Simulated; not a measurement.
# Pulling apart: C2, between Cu (111) faces with pyramids, part 2 of 6

Aim: conductance and force as the electrodes are drawn apart.

DFT PBE, plane waves, PAW; relaxation of a junction, electrodes held but for their tips (the session's first sound run).

So far. Step 2 (Relaxing the junction, displacement 0 Å): The largest force component on a free atom ends at 0.009 eV/Å, under the limit of 0.05. The apex atoms end 5.00 Å apart, and their nearest bridge atoms lie at 1.87 Å (Cu–C) and 1.87 Å (Cu–C).

### 3. The open system, displacement 0 Å

This step: DFT PBE, plane waves, PAW; transmission of a junction between electrodes.

The cell is now read as a scatterer between two semi-infinite leads, named by two sites one period apart. The scattering states in its self-consistent potential are matched to the leads' states at each energy. A mesh across the current samples the surface zone of the faces.

The input, input.yaml:

```yaml
crystal:
  lattice:
    - [7.7003928471, 0.0, 0.0]
    - [3.8501964236, 6.6687358247, 0.0]
    - [0.0, 0.0, 23.7706238876]
  atoms:
    - { symbol: Cu, position: [0.722222222, 0.722222222, 1.0e-10] }
    - { symbol: Cu, position: [0.722222222, 0.055555556, 1.0e-10] }
    - { symbol: Cu, position: [0.722222222, 0.388888889, 1.0e-10] }
    - { symbol: Cu, position: [0.055555556, 0.722222222, 1.0e-10] }
    - { symbol: Cu, position: [0.0555555557, 0.0555555557, 1.0e-10] }
    - { symbol: Cu, position: [0.0555555557, 0.3888888887, 1.0e-10] }
    - { symbol: Cu, position: [0.388888889, 0.722222222, 1.0e-10] }
    - { symbol: Cu, position: [0.3888888887, 0.0555555557, 1.0e-10] }
    - { symbol: Cu, position: [0.388888889, 0.388888889, 1.0e-10] }
    - { symbol: Cu, position: [0.8333333333, 0.8333333333, 0.0881668691] }
    - { symbol: Cu, position: [0.833333333, 0.166666667, 0.0881668691] }
    - { symbol: Cu, position: [0.833333333, 0.5, 0.0881668691] }
    - { symbol: Cu, position: [0.166666667, 0.833333333, 0.0881668691] }
    - { symbol: Cu, position: [0.1666666667, 0.1666666667, 0.0881668691] }
    - { symbol: Cu, position: [0.166666667, 0.5, 0.0881668691] }
    - { symbol: Cu, position: [0.5, 0.833333333, 0.0881668691] }
    - { symbol: Cu, position: [0.5, 0.166666667, 0.0881668691] }
    - { symbol: Cu, position: [0.5, 0.5, 0.0881668691] }
    - { symbol: Cu, position: [0.9444444443, 0.9444444443, 0.1763337376] }
    - { symbol: Cu, position: [0.944444444, 0.277777778, 0.1763337376] }
    - { symbol: Cu, position: [0.9444444443, 0.6111111113, 0.1763337376] }
    - { symbol: Cu, position: [0.277777778, 0.944444444, 0.1763337376] }
    - { symbol: Cu, position: [0.277777778, 0.277777778, 0.1763337376] }
    - { symbol: Cu, position: [0.277777778, 0.611111111, 0.1763337376] }
    - { symbol: Cu, position: [0.6111111113, 0.9444444443, 0.1763337376] }
    - { symbol: Cu, position: [0.611111111, 0.277777778, 0.1763337376] }
    - { symbol: Cu, position: [0.611111111, 0.611111111, 0.1763337376] }
    - { symbol: Cu, position: [0.3936181686, 0.3936181686, 0.2614226689] }
    - { symbol: Cu, position: [0.7127636627, 0.3936181686, 0.2614226689] }
    - { symbol: Cu, position: [0.3936181686, 0.7127636627, 0.2614226689] }
    - { symbol: Cu, position: [0.5, 0.5, 0.3506878218] }
    - { symbol: C, position: [0.5, 0.5, 0.4293866604] }
    - { symbol: C, position: [0.5, 0.5, 0.4824464709] }
    - { symbol: Cu, position: [0.5, 0.5, 0.5611453094] }
    - { symbol: Cu, position: [0.6063818314, 0.6063818314, 0.6504104623] }
    - { symbol: Cu, position: [0.2872363373, 0.6063818314, 0.6504104623] }
    - { symbol: Cu, position: [0.6063818314, 0.2872363373, 0.6504104623] }
    - { symbol: Cu, position: [0.388888889, 0.388888889, 0.7354993936] }
    - { symbol: Cu, position: [0.388888889, 0.722222222, 0.7354993936] }
    - { symbol: Cu, position: [0.3888888887, 0.0555555557, 0.7354993936] }
    - { symbol: Cu, position: [0.722222222, 0.388888889, 0.7354993936] }
    - { symbol: Cu, position: [0.722222222, 0.722222222, 0.7354993936] }
    - { symbol: Cu, position: [0.722222222, 0.055555556, 0.7354993936] }
    - { symbol: Cu, position: [0.0555555557, 0.3888888887, 0.7354993936] }
    - { symbol: Cu, position: [0.055555556, 0.722222222, 0.7354993936] }
    - { symbol: Cu, position: [0.0555555557, 0.0555555557, 0.7354993936] }
    - { symbol: Cu, position: [0.5, 0.5, 0.8236662621] }
    - { symbol: Cu, position: [0.5, 0.833333333, 0.8236662621] }
    - { symbol: Cu, position: [0.5, 0.166666667, 0.8236662621] }
    - { symbol: Cu, position: [0.833333333, 0.5, 0.8236662621] }
    - { symbol: Cu, position: [0.8333333333, 0.8333333333, 0.8236662621] }
    - { symbol: Cu, position: [0.833333333, 0.166666667, 0.8236662621] }
    - { symbol: Cu, position: [0.166666667, 0.5, 0.8236662621] }
    - { symbol: Cu, position: [0.166666667, 0.833333333, 0.8236662621] }
    - { symbol: Cu, position: [0.1666666667, 0.1666666667, 0.8236662621] }
    - { symbol: Cu, position: [0.611111111, 0.611111111, 0.9118331311] }
    - { symbol: Cu, position: [0.6111111113, 0.9444444443, 0.9118331311] }
    - { symbol: Cu, position: [0.611111111, 0.277777778, 0.9118331311] }
    - { symbol: Cu, position: [0.9444444443, 0.6111111113, 0.9118331311] }
    - { symbol: Cu, position: [0.9444444443, 0.9444444443, 0.9118331311] }
    - { symbol: Cu, position: [0.944444444, 0.277777778, 0.9118331311] }
    - { symbol: Cu, position: [0.277777778, 0.611111111, 0.9118331311] }
    - { symbol: Cu, position: [0.277777778, 0.944444444, 0.9118331311] }
    - { symbol: Cu, position: [0.277777778, 0.277777778, 0.9118331311] }
kpoints:
  mp_grid: { grid: [4, 4, 1] }
scf:
  occupations: { method: fermi_dirac, width: 0.1 }
hamiltonian:
  xc: pbe
output:
  transmission:
    leads: [[55, 0]]
    e_range: [-0.42, 0.42]
    de: 0.035
    kmesh: [4, 4]
  write_potential: true
  write_density: true
  volumetric_format: npy
```

Launch:

```console
dft run input.yaml --threads 16 --pin off --max-ram 61440MiB --backend cuda --events-out ev --progress --plain --runs-dir out --max-vram 78GiB
```

Numbers of over 12 decimals in the logs are rounded to 6 here.

Output:

```text
[...]
Crystal: 64 atoms, lattice volume = 1220.666 Å³
Basis set: ecut = 420 eV, 23761 PW (Γ)
Bands: 712, of which v1, the nominal top of the filled ones, is band 593 counted from 1 (592 counted from 0)
Symmetry: 12 space group operations
[...]
k-points: 4 of 16
[...]
SCF iter   1: F=—  HF=-411246.732748 eV  |F-HF|=—  |Δ(HF+E_count)|=         —  Δρ=4.31e-3  dr2=5.27e-1  ethr=1.77e-3  ⟨swp⟩=6.0  Hψ=10841  notcnv=0  defer=201
[...]
SCF iter   6: F=—  HF=-411246.671783 eV  |F-HF|=—  |Δ(HF+E_count)|=   3.33e-3  Δρ=1.68e-4  dr2=3.59e-4  ethr=1.12e-7  ⟨swp⟩=2.5  Hψ=4100  notcnv=0  defer=340
[...]
SCF iter   9: F=—  HF=-411246.680784 eV  |F-HF|=—  |Δ(HF+E_count)|=   1.21e-6  Δρ=1.27e-5  dr2=5.07e-6  ethr=8.26e-10  ⟨swp⟩=2.8  Hψ=4304  notcnv=0  defer=340
[...]
SCF iter  11: F=-411246.680785 eV  HF=-411246.680785 eV  |F-HF|=3.14e-8  |Δ(HF+E_count)|=   3.38e-8  Δρ=2.80e-6  dr2=8.04e-8  ethr=8.43e-12  ⟨swp⟩=11.5  Hψ=16978  notcnv=0
SCF 1 converged in 11 iterations: F = -411246.680785 eV  dr2 = 8.04e-8
[...]
transmission: 12 of 120 steps passed
transmission: 26 of 120 steps passed
[...]
transmission: 120 of 120 steps passed
[...]
SCF converged after 11 iterations
[...]
--- Transmission ---
  basis      : 451 plane waves across, 30 finite elements along
  points     : 4, standing for a mesh of 4 x 4
  on the GPU : 4 of these points
  filling    : by the input's occupations and mesh, since the crystals that have channels conduct as metals do. If one of these is a semiconductor, that mesh has misplaced its level
  energies   : 25 from -0.420000 to 0.420000 eV about the Fermi level, 0.035000 eV apart; the leads are filled to 0.000000 eV, and channels, transmission and decay are at 0.000000 eV
  crystal 0  : Cu9, at the sites [55, 0], period 2.0958 Å, over 12.57 Å; its Hamiltonian steps by up to 31.6 meV: too much for a lead, lay more layers or, if its atoms are ordered, name the step of that order
    offset         : up to 0.0000 Å between an atom of the period and one for which it stands
    filled         : 14.9 meV over the level at which it is neutral
    channels       : 7.312500e0 a spin
    conductance    : 1.1020e15 S/m² at 300 K; may be off by some 0.1 % by where its bands' edges are placed, 19.1 % from the k-mesh, 0.0 % from the distance to neutral
  junction   : crystal 0 to crystal 0, -0.35 to 21.32 Å
    transmission   : 3.336979e-1 a spin
    conductance    : 4.9643e13 S/m² at 300 K (4.5145e13 on every other point, 4.9457e13 on every other energy)
    error estimate : 0.4 % from the energy spacing and 4.6 % from band edges of the leads and from resonances (wavevectors taken as independent; lower de), 15.8 % from the k-mesh, 26.0 % from the steps of its leads' Hamiltonians or their offsets (lay more layers), 4.0 % from the distance to neutral
    resistance     : 1.9237e-2 Ω µm² beyond half of each lead's own
```

The job ended after 38 s (1 × NVIDIA GB200 with 16 threads of Arm Neoverse V2, shared host; peak memory 4.9 GiB; 3.8 min of CPU time).

Numbers from this step:

| Item | Value |
| --- | --- |
| energy at zero smearing | -411246.2783 eV |
| transmission at the energy nearest the Fermi level, one spin | 0.3337 |
| step of the lead's Hamiltonian | 31.6 meV |
| conductance of the junction | 0.3290 G₀ |
| conductance of the bulk lead, a 3×3 cell, mean over the mesh | 7.304 G₀ |
| channels of the bulk lead, one spin, mean over the mesh | 7.312 |

Table of transmission, one spin by energy, zero at the Fermi level:

energy (eV), transmission, one spin and a bar from the least value:
```
   -0.420       1.53 ##############################
   -0.385       0.90 ################
   -0.350       0.61 ##########
   -0.315       0.46 ######
   -0.245       0.32 ###
   -0.210       0.29 ###
   -0.175       0.26 ##
   -0.140       0.24 ##
   -0.105       0.24 ##
   -0.070       0.26 ##
   -0.035       0.29 ###
    0.000       0.33 ####
    0.035       0.37 #####
    0.070       0.38 #####
    0.105       0.38 #####
    0.140       0.35 ####
    0.175       0.33 ####
    0.210       0.30 ###
    0.245       0.26 ##
    0.315       0.21 #
    0.350       0.19 #
    0.385       0.17 
    0.420       0.16
```

The open channels of the lead, one spin by energy, zero at the Fermi level:

```
energy (eV)  open channels of the lead, one spin
     -0.420                                 6.56
     -0.385                                 6.56
     -0.350                                 6.56
     -0.315                                 7.31
     -0.245                                 7.69
     -0.210                                 7.69
     -0.175                                 7.69
     -0.140                                 7.69
     -0.105                                 7.31
     -0.070                                 7.31
     -0.035                                 7.31
      0.000                                 7.31
      0.035                                 7.31
      0.070                                 6.94
      0.105                                 7.31
      0.140                                 7.31
      0.175                                 7.31
      0.210                                 7.31
      0.245                                 7.31
      0.315                                 7.31
      0.350                                 7.31
      0.385                                 7.31
      0.420                                 7.31
```

The planar mean of the electrostatic potential energy, less the Fermi level by z:

```csv
z (Å),"planar mean of the electrostatic potential energy, less the Fermi level (eV)"
0.0,-17.2
0.5,-9.14
1.0,-0.0523
1.5,-6.69
2.0,-16.4
2.5,-11.9
3.0,-0.610
3.5,-4.40
4.0,-15.9
4.5,-13.9
5.0,-1.89
5.5,1.14
6.0,-2.06
6.5,-1.76
7.0,2.46
7.5,3.70
8.0,2.89
8.5,2.90
9.0,4.45
9.5,5.40
10.0,4.56
10.5,4.91
11.0,5.35
11.5,4.48
12.0,5.23
12.5,5.04
13.0,3.35
13.5,2.70
14.0,3.56
14.5,3.19
15.0,-0.455
15.5,-2.61
16.0,-0.0704
16.5,0.906
17.0,-9.66
17.5,-17.0
18.0,-8.88
18.5,-0.394
19.0,-7.22
19.5,-16.9
20.0,-11.3
20.5,-0.329
21.0,-4.64
21.5,-16.1
22.0,-13.8
22.5,-2.04
23.0,-2.48
23.5,-14.7
```

By hand: the program gives 4.9643 × 10^13 S/m² over the cell's cross-section of 51.35 Å² = 5.135 × 10^-19 m², so one cell conducts 2.549 × 10^-5 S. Divided by G0 = 2e²/h = 7.748 × 10^-5 S this is 0.329 G0, a resistance of 39.2 kΩ.

The conductance is 0.329 G₀. The lead's Hamiltonian steps by 31.6 meV, which the program calls too much for a lead. The largest term of the program's error estimate is 26 %, from the steps of its leads' Hamiltonians or their offsets.

### 4. Relaxing the junction, displacement 0.3 Å

This step: DFT PBE, plane waves, PAW; relaxation of a junction, electrodes held but for their tips.

The electrodes are moved to a displacement of 0.3 Å, starting from the last relaxed geometry, with the added length put in thirds behind each tip atom and into one gap between the tips; the free atoms then relax.

The cell differs from the one that the last finished run ended in (c 23.771 → 24.071 Å).

The input, input.yaml:

```yaml
crystal:
  lattice:
    - [7.7003928471, 0.0, 0.0]
    - [3.8501964236, 6.6687358247, 0.0]
    - [0.0, 0.0, 24.0706238876]
  atoms:
    - { symbol: Cu, position: [0.722222222, 0.722222222, 0.0] }
    - { symbol: Cu, position: [0.722222222, 0.055555556, 0.0] }
    - { symbol: Cu, position: [0.722222222, 0.388888889, 0.0] }
    - { symbol: Cu, position: [0.055555556, 0.722222222, 0.0] }
    - { symbol: Cu, position: [0.055555556, 0.055555556, 0.0] }
    - { symbol: Cu, position: [0.055555556, 0.388888889, 0.0] }
    - { symbol: Cu, position: [0.388888889, 0.722222222, 0.0] }
    - { symbol: Cu, position: [0.388888889, 0.055555556, 0.0] }
    - { symbol: Cu, position: [0.388888889, 0.388888889, 0.0] }
    - { symbol: Cu, position: [0.833333333, 0.833333333, 0.087068017] }
    - { symbol: Cu, position: [0.833333333, 0.166666667, 0.087068017] }
    - { symbol: Cu, position: [0.833333333, 0.5, 0.087068017] }
    - { symbol: Cu, position: [0.166666667, 0.833333333, 0.087068017] }
    - { symbol: Cu, position: [0.166666667, 0.166666667, 0.087068017] }
    - { symbol: Cu, position: [0.166666667, 0.5, 0.087068017] }
    - { symbol: Cu, position: [0.5, 0.833333333, 0.087068017] }
    - { symbol: Cu, position: [0.5, 0.166666667, 0.087068017] }
    - { symbol: Cu, position: [0.5, 0.5, 0.087068017] }
    - { symbol: Cu, position: [0.944444444, 0.944444444, 0.174136033] }
    - { symbol: Cu, position: [0.944444444, 0.277777778, 0.174136033] }
    - { symbol: Cu, position: [0.944444444, 0.611111111, 0.174136033] }
    - { symbol: Cu, position: [0.277777778, 0.944444444, 0.174136033] }
    - { symbol: Cu, position: [0.277777778, 0.277777778, 0.174136033] }
    - { symbol: Cu, position: [0.277777778, 0.611111111, 0.174136033] }
    - { symbol: Cu, position: [0.611111111, 0.944444444, 0.174136033] }
    - { symbol: Cu, position: [0.611111111, 0.277777778, 0.174136033] }
    - { symbol: Cu, position: [0.611111111, 0.611111111, 0.174136033] }
    - { symbol: Cu, position: [0.393618169, 0.393618169, 0.258164473] }
    - { symbol: Cu, position: [0.712763663, 0.393618169, 0.258164473] }
    - { symbol: Cu, position: [0.393618169, 0.712763663, 0.258164473] }
    - { symbol: Cu, position: [0.5, 0.5, 0.350471527] }
    - { symbol: C, position: [0.5, 0.5, 0.428189517] }
    - { symbol: C, position: [0.5, 0.5, 0.484742467] }
    - { symbol: Cu, position: [0.5, 0.5, 0.562460456] }
    - { symbol: Cu, position: [0.606381831, 0.606381831, 0.65476751] }
    - { symbol: Cu, position: [0.287236337, 0.606381831, 0.65476751] }
    - { symbol: Cu, position: [0.606381831, 0.287236337, 0.65476751] }
    - { symbol: Cu, position: [0.388888889, 0.388888889, 0.738795951] }
    - { symbol: Cu, position: [0.388888889, 0.722222222, 0.738795951] }
    - { symbol: Cu, position: [0.388888889, 0.055555556, 0.738795951] }
    - { symbol: Cu, position: [0.722222222, 0.388888889, 0.738795951] }
    - { symbol: Cu, position: [0.722222222, 0.722222222, 0.738795951] }
    - { symbol: Cu, position: [0.722222222, 0.055555556, 0.738795951] }
    - { symbol: Cu, position: [0.055555556, 0.388888889, 0.738795951] }
    - { symbol: Cu, position: [0.055555556, 0.722222222, 0.738795951] }
    - { symbol: Cu, position: [0.055555556, 0.055555556, 0.738795951] }
    - { symbol: Cu, position: [0.5, 0.5, 0.825863967] }
    - { symbol: Cu, position: [0.5, 0.833333333, 0.825863967] }
    - { symbol: Cu, position: [0.5, 0.166666667, 0.825863967] }
    - { symbol: Cu, position: [0.833333333, 0.5, 0.825863967] }
    - { symbol: Cu, position: [0.833333333, 0.833333333, 0.825863967] }
    - { symbol: Cu, position: [0.833333333, 0.166666667, 0.825863967] }
    - { symbol: Cu, position: [0.166666667, 0.5, 0.825863967] }
    - { symbol: Cu, position: [0.166666667, 0.833333333, 0.825863967] }
    - { symbol: Cu, position: [0.166666667, 0.166666667, 0.825863967] }
    - { symbol: Cu, position: [0.611111111, 0.611111111, 0.912931983] }
    - { symbol: Cu, position: [0.611111111, 0.944444444, 0.912931983] }
    - { symbol: Cu, position: [0.611111111, 0.277777778, 0.912931983] }
    - { symbol: Cu, position: [0.944444444, 0.611111111, 0.912931983] }
    - { symbol: Cu, position: [0.944444444, 0.944444444, 0.912931983] }
    - { symbol: Cu, position: [0.944444444, 0.277777778, 0.912931983] }
    - { symbol: Cu, position: [0.277777778, 0.611111111, 0.912931983] }
    - { symbol: Cu, position: [0.277777778, 0.944444444, 0.912931983] }
    - { symbol: Cu, position: [0.277777778, 0.277777778, 0.912931983] }
kpoints:
  mp_grid: { grid: [2, 2, 1] }
scf:
  occupations: { method: fermi_dirac, width: 0.1 }
hamiltonian:
  xc: pbe
relax:
  constraints:
    - { sites: [0, 1, 2, 3, 4, 5, 6, 7, 8, 9, 10, 11, 12, 13, 14, 15, 16, 17, 18, 19, 20, 21, 22, 23, 24, 25, 26, 37, 38, 39, 40, 41, 42, 43, 44, 45, 46, 47, 48, 49, 50, 51, 52, 53, 54, 55, 56, 57, 58, 59, 60, 61, 62, 63] }
  f_tol: 0.05
  max_steps: 45
```

Output:

```text
[...]
Crystal: 64 atoms, lattice volume = 1236.072 Å³
Basis set: ecut = 420 eV, 24135 PW (Γ), exchange–correlation on 108×108×324 points (8 copies of the dense FFT grid, shifted against one another)
Bands: 712, of which v1, the nominal top of the filled ones, is band 593 counted from 1 (592 counted from 0)
Symmetry: 12 space group operations
[...]
k-points: 2 of 4
[...]
- { symbol: Cu, position: [0.833333, 0.833333, 0.087068] }
    - { symbol: Cu, position: [0.833333, 0.166666667, 0.087068] }
    - { symbol: Cu, position: [0.833333, 0.5, 0.087068] }
[...]
- { symbol: C, position: [0.500000, 0.5, 0.430183] }
    - { symbol: C, position: [0.500000, 0.5, 0.482749] }
[...]
- { symbol: Cu, position: [0.944444, 0.277778, 0.912932] }
    - { symbol: Cu, position: [0.277778, 0.611111111, 0.912932] }
    - { symbol: Cu, position: [0.277778, 0.944444444, 0.912932] }
    - { symbol: Cu, position: [0.277777778, 0.277777778, 0.912932] }
[key lines of the parts left out:]
SCF converged after 7 iterations
```

Elapsed: 5.3 s, on 1 × NVIDIA GB200 with 16 threads; peak memory 1.6 GiB; 13 s of CPU time.

Relaxation path:

| step | energy less that of the first step (eV) | largest force component (eV/Å) |
| --- | --- | --- |
| 1 | 0.0000 | 5.1696 |
| 2 | -0.2511 | 1.7179 |
| 3 | -0.2739 | 0.3614 |
| 4 | -0.2761 | 0.0571 |
| 5 | -0.2765 | 0.0011 |

Forces are held to the 12 operations that the run works with; a distortion that breaks them can't arise in this run.

The atoms that moved most (Å):

| atom | dx | dy | dz | length |
| --- | --- | --- | --- | --- |
| C33 | 0.000 | 0.000 | -0.048 | 0.048 |
| C32 | 0.000 | 0.000 | 0.048 | 0.048 |
| Cu31 | 0.000 | 0.000 | 0.026 | 0.026 |
| Cu34 | 0.000 | 0.000 | -0.026 | 0.026 |
| Cu29 | -0.007 | 0.004 | 0.024 | 0.026 |
| Cu30 | 0.000 | -0.008 | 0.024 | 0.026 |
| Cu28 | 0.007 | 0.004 | 0.024 | 0.026 |
| Cu36 | 0.007 | -0.004 | -0.024 | 0.026 |

By hand: the energy changes by +0.3148 eV over 0.30 Å, a mean force of 1.049 eV/Å × 1.602 = 1.68 nN, on the relaxations' thin mesh.

The largest force component on a free atom ends at 0.001 eV/Å, under the limit of 0.05. The apex atoms end 5.05 Å apart, and their nearest bridge atoms lie at 1.89 Å (Cu–C) and 1.89 Å (Cu–C).

(Continued in part 3 of 6.)

[Logs are printed without paths, hosts, clocks, repeated set-up lines and the standing remarks that a program may print on its own settings, such as how far it seeks lower states.]

[Hosts, paths, dates, database ids (printed as entryN), source tags and the programs' standing remarks are cut or masked in the printed files.]
